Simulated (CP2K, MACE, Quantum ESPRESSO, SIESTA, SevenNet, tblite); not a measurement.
# Counterpoise by hand: twisted graphene monolayer on bilayer, 87.80° (78 atoms), CP2K double zeta, PBE+D3(BJ)

The cell holds 78 atoms (78 C). Recipe: graphene (a = 2.46 Å) under graphene (a = 2.46 Å), monolayer on bilayer, commensurate cell of 13 unit cells a layer, twist 87.80 deg; facing planes 3.32, 3.37 Å apart as built; 14 Å of vacuum; minimised with a classical potential.

Calculated with CP2K 2026.2: PBE+D3(BJ); DZVP-UZH, GTH-PBE potentials, 450 Ry; k-points Γ. All runs use one cell and frozen positions; the face is 68.13 Å².

```
                                              run  free energy (eV)
                                       whole cell        -12092.969
                                 lower part alone         -8061.511
                                 upper part alone         -4030.038
lower part, with the upper part's basis functions         -8061.548
upper part, with the lower part's basis functions         -4030.074
```

Task: Find the interaction energy per area with and without counterpoise, and the basis set superposition error of each part.

**Working.**

Uncorrected: -12092.969 − (-8061.511) − (-4030.038) = -1.420 eV, or -20.8 meV/Å².

The added functions change the lower part by -8061.548 − (-8061.511) = -0.037 eV and the upper part by -4030.074 − (-4030.038) = -0.036 eV, both downwards, as a larger basis should.

Counterpoise: -12092.969 − (-8061.548) − (-4030.074) = -1.347 eV, or -19.8 meV/Å².

A plane-wave run of the same three cells (Quantum ESPRESSO, PBE+D3(BJ); plane waves, SSSP efficiency, 45/360 Ry; k-points Γ), whose basis doesn't follow the atoms, gives -1.336 eV, or -19.6 meV/Å². The uncorrected value lies 1.2 meV/Å² from it and the corrected one 0.2, on the same side.

Limits: the two programs also differ in potentials, and the geometry isn't a DFT minimum.

Wall times in the study that this comes from, which may hold more runs than are used here (PBE+D3(BJ), C, k-mesh 1×1×1), on shared hosts:

| program | run | atoms | basis | hardware | runs | wall time |
| --- | --- | --- | --- | --- | --- | --- |
| Quantum ESPRESSO's pw.x | SCF | 78 | – | 2 MPI ranks of Arm Neoverse V1 | 1 | 5 min |
| Quantum ESPRESSO's pw.x | SCF | 52 | – | 2 MPI ranks of Arm Neoverse V1 | 1 | 2.4 min |
| Quantum ESPRESSO's pw.x | SCF | 26 | – | 2 MPI ranks of Arm Neoverse V1 | 1 | 2 min |

[Logs are printed without paths, hosts, clocks, repeated set-up lines and the standing remarks that a program may print on its own settings, such as how far it seeks lower states.]

[Hosts, paths, dates, database ids (printed as entryN), source tags and the programs' standing remarks are cut or masked in the printed files.]

[This study's Quantum ESPRESSO runs used version 7.5.]
